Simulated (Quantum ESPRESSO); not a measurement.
# Carriers in BaCaS2 (invented, CuAu-ordered zincblende type), part 4 of 7

How do electrons and holes move in BaCaS2 (invented, CuAu-ordered zincblende type)? Find the band edges, their curvature and the transport coefficients against doping.

Quantum ESPRESSO 7.5; DFT PBE, scalar-relativistic, plane waves, SG15 norm-conserving pseudopotentials.

So far, gap on the ground-state mesh (eV): step 2 (a first look on a coarse mesh) 2.47. The relaxed cell has a = 4.746, c = 6.548 Å (conventional setting).

## Step 5: Bands over the whole zone

Transport needs the bands over the whole zone. They are solved at fixed density on 12×12×10 points, with empty bands.

Input file nscf.in:

```
&CONTROL
  verbosity = 'high'
  calculation = 'nscf'
  prefix      = 'x'
  outdir      = './tmp'
  pseudo_dir  = './pseudo'
/
&SYSTEM
  nbnd = 26
  ibrav       = 0
  nat         = 4
  ntyp        = 3
  ecutwfc     = 60.0
  occupations = 'fixed'
/
&ELECTRONS
  diago_full_acc = .true.
  diago_thr_init = 1.0d-9
  conv_thr         = 1.0d-12
  mixing_beta      = 0.7
  electron_maxstep = 100
/
ATOMIC_SPECIES
 Ca     40.0780  Ca.upf
 Ba    137.3270  Ba.upf
 S      32.0600  S.upf
CELL_PARAMETERS angstrom
     4.745840652    0.000000000    0.000000000
     0.000000000    4.745840652    0.000000000
     0.000000000    0.000000000    6.547623763
ATOMIC_POSITIONS crystal
 Ca     0.000000000   0.000000000   0.000000000
 Ba     0.500000000   0.500000000   0.500000000
 S      0.000000000   0.500000000   0.215389768
 S      0.500000000   0.000000000   0.784610232
K_POINTS automatic
 12 12 10 0 0 0
```

Command:

```console
$ OMP_NUM_THREADS=1 mpirun -n 4 pw.x -nk 4 -in nscf.in > nscf.out
```

Log:

```text
[banner, memory and clock lines left out]
Program PWSCF v.7.5

     Atomic positions and unit cell read from directory:
     ./tmp/x.save/

     Message from routine setup:
     using ibrav=0 with symmetry is DISCOURAGED, use correct ibrav instead

     G-vector sticks info

     bravais-lattice index     =            0
     lattice parameter (alat)  =       8.9683  a.u.
     unit-cell volume          =     995.1914 (a.u.)^3
     number of atoms/cell      =            4
     number of atomic types    =            3
     number of electrons       =        32.00
     number of Kohn-Sham states=           26
     kinetic-energy cutoff     =      60.0000  Ry
     charge density cutoff     =     240.0000  Ry
     Exchange-correlation= PBE
                           (   1   4   3   4   0   0   0)

     celldm(1)=   8.968339  celldm(2)=   0.000000  celldm(3)=   0.000000
     celldm(4)=   0.000000  celldm(5)=   0.000000  celldm(6)=   0.000000

     crystal axes: (cart. coord. in units of alat)
               a(1) = (   1.000000   0.000000   0.000000 )
               a(2) = (   0.000000   1.000000   0.000000 )
               a(3) = (   0.000000   0.000000   1.379655 )

     reciprocal axes: (cart. coord. in units 2 pi/alat)
               b(1) = (  1.000000  0.000000  0.000000 )
               b(2) = (  0.000000  1.000000  0.000000 )
               b(3) = (  0.000000  0.000000  0.724819 )

     PseudoPot. # 1 for Ca read from file:
     ./pseudo/Ca.upf
     Pseudo is Norm-conserving, Zval = 10.0
     Using radial grid of  602 points,  6 beta functions with:
                l(1) =   0
                l(2) =   0
                l(3) =   1
                l(4) =   1
                l(5) =   2
                l(6) =   2

     PseudoPot. # 2 for Ba read from file:
     ./pseudo/Ba.upf
     Pseudo is Norm-conserving, Zval = 10.0
     Using radial grid of  602 points,  8 beta functions with:
                l(1) =   0
                l(2) =   0
                l(3) =   1
                l(4) =   1
                l(5) =   2
                l(6) =   2
                l(7) =   3
                l(8) =   3

     PseudoPot. # 3 for S  read from file:
     ./pseudo/S.upf
     Pseudo is Norm-conserving, Zval =  6.0
     Using radial grid of  602 points,  4 beta functions with:
                l(1) =   0
                l(2) =   0
                l(3) =   1
                l(4) =   1

     atomic species   valence    mass     pseudopotential
     Ca               10.00    40.07800     Ca( 1.00)
     Ba               10.00   137.32700     Ba( 1.00)
     S                 6.00    32.06000     S ( 1.00)

      8 Sym. Ops. (no inversion) found

   Cartesian axes

     site n.     atom                  positions (alat units)
         1        Ca     tau(   1) = (   0.0000000   0.0000000   0.0000000  )
         2        Ba     tau(   2) = (   0.5000000   0.5000000   0.6898276  )
         3        S      tau(   3) = (   0.0000000   0.5000000   0.2971636  )
         4        S      tau(   4) = (   0.5000000   0.0000000   1.0824916  )

   Crystallographic axes

     site n.     atom                  positions (cryst. coord.)
         1        Ca     tau(   1) = (  0.0000000  0.0000000  0.0000000  )
         2        Ba     tau(   2) = (  0.5000000  0.5000000  0.5000000  )
         3        S      tau(   3) = (  0.0000000  0.5000000  0.2153898  )
         4        S      tau(   4) = (  0.5000000  0.0000000  0.7846102  )

     number of k points=   168
                       cart. coord. in units 2pi/alat
        k(    1) = (   0.0000000   0.0000000   0.0000000), wk =   0.0013889
        k(    2) = (   0.0000000   0.0000000   0.0724819), wk =   0.0027778
        k(    3) = (   0.0000000   0.0000000   0.1449638), wk =   0.0027778
        k(    4) = (   0.0000000   0.0000000   0.2174456), wk =   0.0027778
        k(    5) = (   0.0000000   0.0000000   0.2899275), wk =   0.0027778
        k(    6) = (   0.0000000   0.0000000  -0.3624094), wk =   0.0013889
        [...]

                       cryst. coord.
        k(    1) = (   0.0000000   0.0000000   0.0000000), wk =   0.0013889
        k(    2) = (   0.0000000   0.0000000   0.1000000), wk =   0.0027778
        k(    3) = (   0.0000000   0.0000000   0.2000000), wk =   0.0027778
        k(    4) = (   0.0000000   0.0000000   0.3000000), wk =   0.0027778
        k(    5) = (   0.0000000   0.0000000   0.4000000), wk =   0.0027778
        k(    6) = (   0.0000000   0.0000000  -0.5000000), wk =   0.0013889
        [...]

     Dense  grid:    62529 G-vectors     FFT dimensions: (  45,  45,  64)

     Dynamical RAM for                 wfc:       3.10 MB

     Dynamical RAM for     wfc (w. buffer):       3.10 MB

     Dynamical RAM for           str. fact:       2.86 MB

     Dynamical RAM for           local pot:       0.00 MB

     Dynamical RAM for          nlocal pot:       7.87 MB

     Dynamical RAM for                qrad:       8.96 MB

     Dynamical RAM for          rho,v,vnew:       5.83 MB

     Dynamical RAM for           G-vectors:       4.05 MB

     Dynamical RAM for          h,s,v(r/c):       0.12 MB

     Dynamical RAM for          <psi|beta>:       0.03 MB

     Dynamical RAM for                 psi:       6.20 MB

     Dynamical RAM for                hpsi:       6.20 MB

     Dynamical RAM for      wfcinit/wfcrot:       6.21 MB

     The potential is recalculated from file :
     ./tmp/x.save/charge-density

     Starting wfcs are random

     Band Structure Calculation
     Davidson diagonalization with overlap

     Computing kpt #:     1  of    42 on this pool

     Computing kpt #:     2  of    42 on this pool
     c_bands:  1 eigenvalues not converged

     Computing kpt #:     3  of    42 on this pool
     c_bands:  1 eigenvalues not converged

     Computing kpt #:     4  of    42 on this pool

     Computing kpt #:     5  of    42 on this pool

     Computing kpt #:     6  of    42 on this pool

     Computing kpt #:     7  of    42 on this pool

     Computing kpt #:     8  of    42 on this pool
     c_bands:  1 eigenvalues not converged

     Computing kpt #:     9  of    42 on this pool

     Computing kpt #:    10  of    42 on this pool

     Computing kpt #:    11  of    42 on this pool

     Computing kpt #:    12  of    42 on this pool

     Computing kpt #:    13  of    42 on this pool

     Computing kpt #:    14  of    42 on this pool

     Computing kpt #:    15  of    42 on this pool
     c_bands:  1 eigenvalues not converged

     Computing kpt #:    16  of    42 on this pool

[...]
Computing kpt #:    35  of    42 on this pool

     Computing kpt #:    36  of    42 on this pool

     Computing kpt #:    37  of    42 on this pool

     Computing kpt #:    38  of    42 on this pool

     Computing kpt #:    39  of    42 on this pool

     Computing kpt #:    40  of    42 on this pool

     Computing kpt #:    41  of    42 on this pool

     Computing kpt #:    42  of    42 on this pool
     c_bands:  1 eigenvalues not converged

     ethr =  1.00E-09,  avg # of iterations = 92.8

     End of band structure calculation

          k = 0.0000 0.0000 0.0000 (  7767 PWs)   bands (ev):

   -36.1379 -22.8040 -17.2160 -17.1317 -17.1317  -8.5171  -8.0659  -8.0659
    -7.0098  -6.1907   1.8383   2.4485   2.4485   2.5255   2.8662   2.8662
     5.8803   6.5094   7.9068   8.2512   8.5000   9.3365   9.3365   9.5047
    10.1563  10.1734

          k = 0.0000 0.0000 0.0725 (  7791 PWs)   bands (ev):

   -36.1379 -22.8040 -17.2159 -17.1317 -17.1317  -8.5231  -8.0659  -8.0659
    -6.9928  -6.2004   1.8403   2.4438   2.4438   2.4902   2.8687   2.8687
     5.9655   6.5331   7.9190   8.2694   8.4941   9.3685   9.3685   9.4657
    10.1866  10.1903

          k = 0.0000 0.0000 0.1450 (  7767 PWs)   bands (ev):

   -36.1379 -22.8040 -17.2159 -17.1317 -17.1317  -8.5384  -8.0659  -8.0659
    -6.9468  -6.2280   1.8482   2.3992   2.4318   2.4318   2.8751   2.8751
     6.1963   6.6180   7.8577   8.3219   8.5720   9.3610   9.4601   9.4601
    10.2304  10.2304

          k = 0.0000 0.0000 0.2174 (  7810 PWs)   bands (ev):

   -36.1379 -22.8040 -17.2159 -17.1317 -17.1317  -8.5567  -8.0658  -8.0658
    -6.8854  -6.2673   1.8659   2.2852   2.4175   2.4175   2.8823   2.8823
     6.4945   6.8066   7.6499   8.4016   8.7661   9.2210   9.5964   9.5964
     9.8471  10.2611

     [... levels at further points cut ...]
          k =-0.5000-0.5000-0.3624 (  7816 PWs)   bands (ev):

   -36.1370 -22.7866 -17.2081 -17.1532 -17.1532  -8.5651  -8.5651  -8.0786
    -6.3185  -6.3185   1.8905   2.0658   2.5761   2.6957   2.9301   2.9301
     6.6351   6.6351   7.0672   8.3087   8.5294   9.4375   9.4375   9.6876
    10.0356  10.5227

     highest occupied, lowest unoccupied level (ev):     3.4116    5.8803

     XML data file, pseudopotentials, collected wavefunctions
```

The job ended after 2.6 min (4 MPI ranks of Intel Xeon Platinum 8375C at 2.90GHz (Ice Lake), shared host; peak memory 0.09 GiB; 10 min of CPU time).

Numbers from this step:

```
gap on the band mesh : 2.469 eV
```

## Step 6: Bands along a path

The levels are followed along a path through the zone.

A path through the symmetry points, for the eye.

bands.in, as its differences from nscf.in of step 5:

```diff
@@ -2,3 +2,3 @@
   verbosity = 'high'
-  calculation = 'nscf'
+  calculation = 'bands'
   prefix      = 'x'
@@ -35,3 +35,12 @@
  S      0.500000000   0.000000000   0.784610232
-K_POINTS automatic
- 12 12 10 0 0 0
+K_POINTS crystal
+ 75
+   0.000000000  0.000000000  0.000000000 1
+   0.000000000  0.062500000  0.000000000 1
+   0.000000000  0.125000000  0.000000000 1
+   0.000000000  0.187500000  0.000000000 1
+   0.000000000  0.250000000  0.000000000 1
+   0.000000000  0.312500000  0.000000000 1
+   0.000000000  0.375000000  0.000000000 1
+   0.000000000  0.437500000  0.000000000 1
+      [... 67 more points cut here ...]
```

Command:

```console
$ OMP_NUM_THREADS=1 mpirun -n 4 pw.x -nk 4 -in bands.in > bands.out
```

Log:

```text
[banner, memory and clock lines left out]
Program PWSCF v.7.5

     Atomic positions and unit cell read from directory:
     ./tmp/x.save/

     Message from routine setup:
     using ibrav=0 with symmetry is DISCOURAGED, use correct ibrav instead

     G-vector sticks info

     bravais-lattice index     =            0
     lattice parameter (alat)  =       8.9683  a.u.
     unit-cell volume          =     995.1914 (a.u.)^3
     number of atoms/cell      =            4
     number of atomic types    =            3
     number of electrons       =        32.00
     number of Kohn-Sham states=           26
     kinetic-energy cutoff     =      60.0000  Ry
     charge density cutoff     =     240.0000  Ry
     Exchange-correlation= PBE
                           (   1   4   3   4   0   0   0)

     celldm(1)=   8.968339  celldm(2)=   0.000000  celldm(3)=   0.000000
     celldm(4)=   0.000000  celldm(5)=   0.000000  celldm(6)=   0.000000

     crystal axes: (cart. coord. in units of alat)
               a(1) = (   1.000000   0.000000   0.000000 )
               a(2) = (   0.000000   1.000000   0.000000 )
               a(3) = (   0.000000   0.000000   1.379655 )

     reciprocal axes: (cart. coord. in units 2 pi/alat)
               b(1) = (  1.000000  0.000000  0.000000 )
               b(2) = (  0.000000  1.000000  0.000000 )
               b(3) = (  0.000000  0.000000  0.724819 )

     PseudoPot. # 1 for Ca read from file:
     ./pseudo/Ca.upf
     Pseudo is Norm-conserving, Zval = 10.0
     Using radial grid of  602 points,  6 beta functions with:
                l(1) =   0
                l(2) =   0
                l(3) =   1
                l(4) =   1
                l(5) =   2
                l(6) =   2

     PseudoPot. # 2 for Ba read from file:
     ./pseudo/Ba.upf
     Pseudo is Norm-conserving, Zval = 10.0
     Using radial grid of  602 points,  8 beta functions with:
                l(1) =   0
                l(2) =   0
                l(3) =   1
                l(4) =   1
                l(5) =   2
                l(6) =   2
                l(7) =   3
                l(8) =   3

     PseudoPot. # 3 for S  read from file:
     ./pseudo/S.upf
     Pseudo is Norm-conserving, Zval =  6.0
     Using radial grid of  602 points,  4 beta functions with:
                l(1) =   0
                l(2) =   0
                l(3) =   1
                l(4) =   1

     atomic species   valence    mass     pseudopotential
     Ca               10.00    40.07800     Ca( 1.00)
     Ba               10.00   137.32700     Ba( 1.00)
     S                 6.00    32.06000     S ( 1.00)

      8 Sym. Ops. (no inversion) found

   Cartesian axes

     site n.     atom                  positions (alat units)
         1        Ca     tau(   1) = (   0.0000000   0.0000000   0.0000000  )
         2        Ba     tau(   2) = (   0.5000000   0.5000000   0.6898276  )
         3        S      tau(   3) = (   0.0000000   0.5000000   0.2971636  )
         4        S      tau(   4) = (   0.5000000   0.0000000   1.0824916  )

   Crystallographic axes

     site n.     atom                  positions (cryst. coord.)
         1        Ca     tau(   1) = (  0.0000000  0.0000000  0.0000000  )
         2        Ba     tau(   2) = (  0.5000000  0.5000000  0.5000000  )
         3        S      tau(   3) = (  0.0000000  0.5000000  0.2153898  )
         4        S      tau(   4) = (  0.5000000  0.0000000  0.7846102  )

     number of k points=    75
                       cart. coord. in units 2pi/alat
        k(    1) = (   0.0000000   0.0000000   0.0000000), wk =   0.0266667
        k(    2) = (   0.0000000   0.0625000   0.0000000), wk =   0.0266667
        k(    3) = (   0.0000000   0.1250000   0.0000000), wk =   0.0266667
        k(    4) = (   0.0000000   0.1875000   0.0000000), wk =   0.0266667
        k(    5) = (   0.0000000   0.2500000   0.0000000), wk =   0.0266667
        k(    6) = (   0.0000000   0.3125000   0.0000000), wk =   0.0266667
        [...]

                       cryst. coord.
        k(    1) = (   0.0000000   0.0000000   0.0000000), wk =   0.0266667
        k(    2) = (   0.0000000   0.0625000   0.0000000), wk =   0.0266667
        k(    3) = (   0.0000000   0.1250000   0.0000000), wk =   0.0266667
        k(    4) = (   0.0000000   0.1875000   0.0000000), wk =   0.0266667
        k(    5) = (   0.0000000   0.2500000   0.0000000), wk =   0.0266667
        k(    6) = (   0.0000000   0.3125000   0.0000000), wk =   0.0266667
        [...]

     Dense  grid:    62529 G-vectors     FFT dimensions: (  45,  45,  64)

     Dynamical RAM for                 wfc:       3.10 MB

     Dynamical RAM for     wfc (w. buffer):       3.10 MB

     Dynamical RAM for           str. fact:       2.86 MB

     Dynamical RAM for           local pot:       0.00 MB

     Dynamical RAM for          nlocal pot:       7.87 MB

     Dynamical RAM for                qrad:       8.96 MB

     Dynamical RAM for          rho,v,vnew:       5.83 MB

     Dynamical RAM for           G-vectors:       4.05 MB

     Dynamical RAM for          h,s,v(r/c):       0.12 MB

     Dynamical RAM for          <psi|beta>:       0.03 MB

     Dynamical RAM for                 psi:       6.20 MB

     Dynamical RAM for                hpsi:       6.20 MB

     Dynamical RAM for      wfcinit/wfcrot:       6.21 MB

     The potential is recalculated from file :
     ./tmp/x.save/charge-density

     Starting wfcs are random

     Band Structure Calculation
     Davidson diagonalization with overlap

     Computing kpt #:     1  of    19 on this pool

     Computing kpt #:     2  of    19 on this pool
     c_bands:  2 eigenvalues not converged

     Computing kpt #:     3  of    19 on this pool

     Computing kpt #:     4  of    19 on this pool

     Computing kpt #:     5  of    19 on this pool

     Computing kpt #:     6  of    19 on this pool

     Computing kpt #:     7  of    19 on this pool

     Computing kpt #:     8  of    19 on this pool

     Computing kpt #:     9  of    19 on this pool

     Computing kpt #:    10  of    19 on this pool

     Computing kpt #:    11  of    19 on this pool

     Computing kpt #:    12  of    19 on this pool

     Computing kpt #:    13  of    19 on this pool

     Computing kpt #:    14  of    19 on this pool

     Computing kpt #:    15  of    19 on this pool

     Computing kpt #:    16  of    19 on this pool

     Computing kpt #:    17  of    19 on this pool

     Computing kpt #:    18  of    19 on this pool

     Computing kpt #:    19  of    19 on this pool

     ethr =  1.00E-09,  avg # of iterations = 92.4

     End of band structure calculation

          k = 0.0000 0.0000 0.0000 (  7767 PWs)   bands (ev):

   -36.1379 -22.8040 -17.2160 -17.1317 -17.1317  -8.5171  -8.0659  -8.0659
    -7.0098  -6.1907   1.8383   2.4485   2.4485   2.5255   2.8662   2.8662
     5.8803   6.5094   7.9068   8.2512   8.5000   9.3365   9.3365   9.5047
    10.1563  10.1734

          k = 0.0000 0.0625 0.0000 (  7766 PWs)   bands (ev):

   -36.1379 -22.8037 -17.2158 -17.1326 -17.1317  -8.5162  -8.0854  -8.0654
    -6.9899  -6.1923   1.8533   2.4222   2.4508   2.5318   2.8552   2.8642
     5.9457   6.5148   7.9078   8.2143   8.4795   9.2226   9.3969   9.5807
    10.1401  10.1822

          k = 0.0000 0.1250 0.0000 (  7778 PWs)   bands (ev):

   -36.1378 -22.8027 -17.2154 -17.1350 -17.1316  -8.5143  -8.1363  -8.0637
    -6.9361  -6.1979   1.8921   2.3586   2.4574   2.5453   2.8265   2.8587
     6.1278   6.5325   7.9281   8.1199   8.4350   9.0293   9.5164   9.6763
    10.1193  10.1996

          k = 0.0000 0.1875 0.0000 (  7790 PWs)   bands (ev):

   -36.1378 -22.8013 -17.2148 -17.1386 -17.1315  -8.5149  -8.2012  -8.0613
    -6.8604  -6.2094   1.9318   2.2940   2.4671   2.5573   2.7920   2.8504
     6.3877   6.5723   7.9979   8.0033   8.3905   8.8149   9.5558   9.7616
    10.1409  10.2275

     [... levels at further points cut ...]
          k = 0.5000 0.5000 0.3624 (  7816 PWs)   bands (ev):

   -36.1370 -22.7866 -17.2081 -17.1532 -17.1532  -8.5651  -8.5651  -8.0786
    -6.3185  -6.3185   1.8905   2.0658   2.5761   2.6957   2.9301   2.9301
     6.6351   6.6351   7.0672   8.3087   8.5294   9.4375   9.4375   9.6876
    10.0356  10.5227

     XML data file, pseudopotentials, collected wavefunctions
```

The job ended after 75 s (4 MPI ranks; peak memory 0.09 GiB; 5 min of CPU time).

Electronic bands along the path, in eV, zero at the Fermi or highest occupied level of the dense run; v1 is the highest filled band, c1 the lowest empty one:

```csv
point,v4,v3,v2,v1,c1,c2,c3,c4
Γ,-0.96,-0.89,-0.55,-0.55,2.47,3.10,4.50,4.84
halfway,-0.93,-0.85,-0.64,-0.57,3.19,3.31,4.49,4.71
X,-0.91,-0.72,-0.70,-0.59,3.73,3.90,4.44,4.53
halfway,-0.95,-0.70,-0.64,-0.18,3.28,3.61,3.95,5.01
M,-0.90,-0.55,-0.55,0.00,3.33,3.33,3.69,5.25
halfway,-0.96,-0.94,-0.70,-0.28,3.22,3.59,3.92,4.83
Γ,-0.96,-0.89,-0.55,-0.55,2.47,3.10,4.50,4.84
halfway,-0.99,-0.99,-0.53,-0.53,2.93,3.28,4.36,4.95
Z,-1.01,-1.01,-0.52,-0.52,3.54,3.73,3.92,5.12
halfway,-0.97,-0.93,-0.58,-0.53,3.93,3.94,4.29,5.04
R,-0.92,-0.76,-0.65,-0.47,4.21,4.48,4.78,4.79
halfway,-1.08,-0.74,-0.63,-0.45,3.70,3.76,3.96,4.85
A,-0.83,-0.72,-0.48,-0.48,3.22,3.22,3.66,4.90
halfway,-1.06,-0.92,-0.55,-0.54,3.87,4.00,4.41,4.53
Z,-1.01,-1.01,-0.52,-0.52,3.54,3.73,3.92,5.12
jump to X,-0.91,-0.72,-0.70,-0.59,3.73,3.90,4.44,4.53
halfway,-0.91,-0.74,-0.62,-0.57,4.03,4.03,4.58,4.81
R,-0.92,-0.76,-0.65,-0.47,4.21,4.48,4.78,4.79
jump to M,-0.90,-0.55,-0.55,0.00,3.33,3.33,3.69,5.25
halfway,-1.06,-0.52,-0.52,-0.23,3.28,3.28,3.67,5.05
A,-0.83,-0.72,-0.48,-0.48,3.22,3.22,3.66,4.90
```

The path shows an indirect gap of 2.47 eV (valence top at M, conduction bottom at Γ). The least direct gap is 3.01 eV.

[end of part 4 of 7]

[Launcher and loader lines and one remark on files are left out of these logs.]

[Logs are printed without paths, hosts, clocks, repeated set-up lines and the standing remarks that a program may print on its own settings, such as how far it seeks lower states.]

[Hosts, paths, dates, database ids (printed as entryN), source tags and the programs' standing remarks are cut or masked in the printed files.]
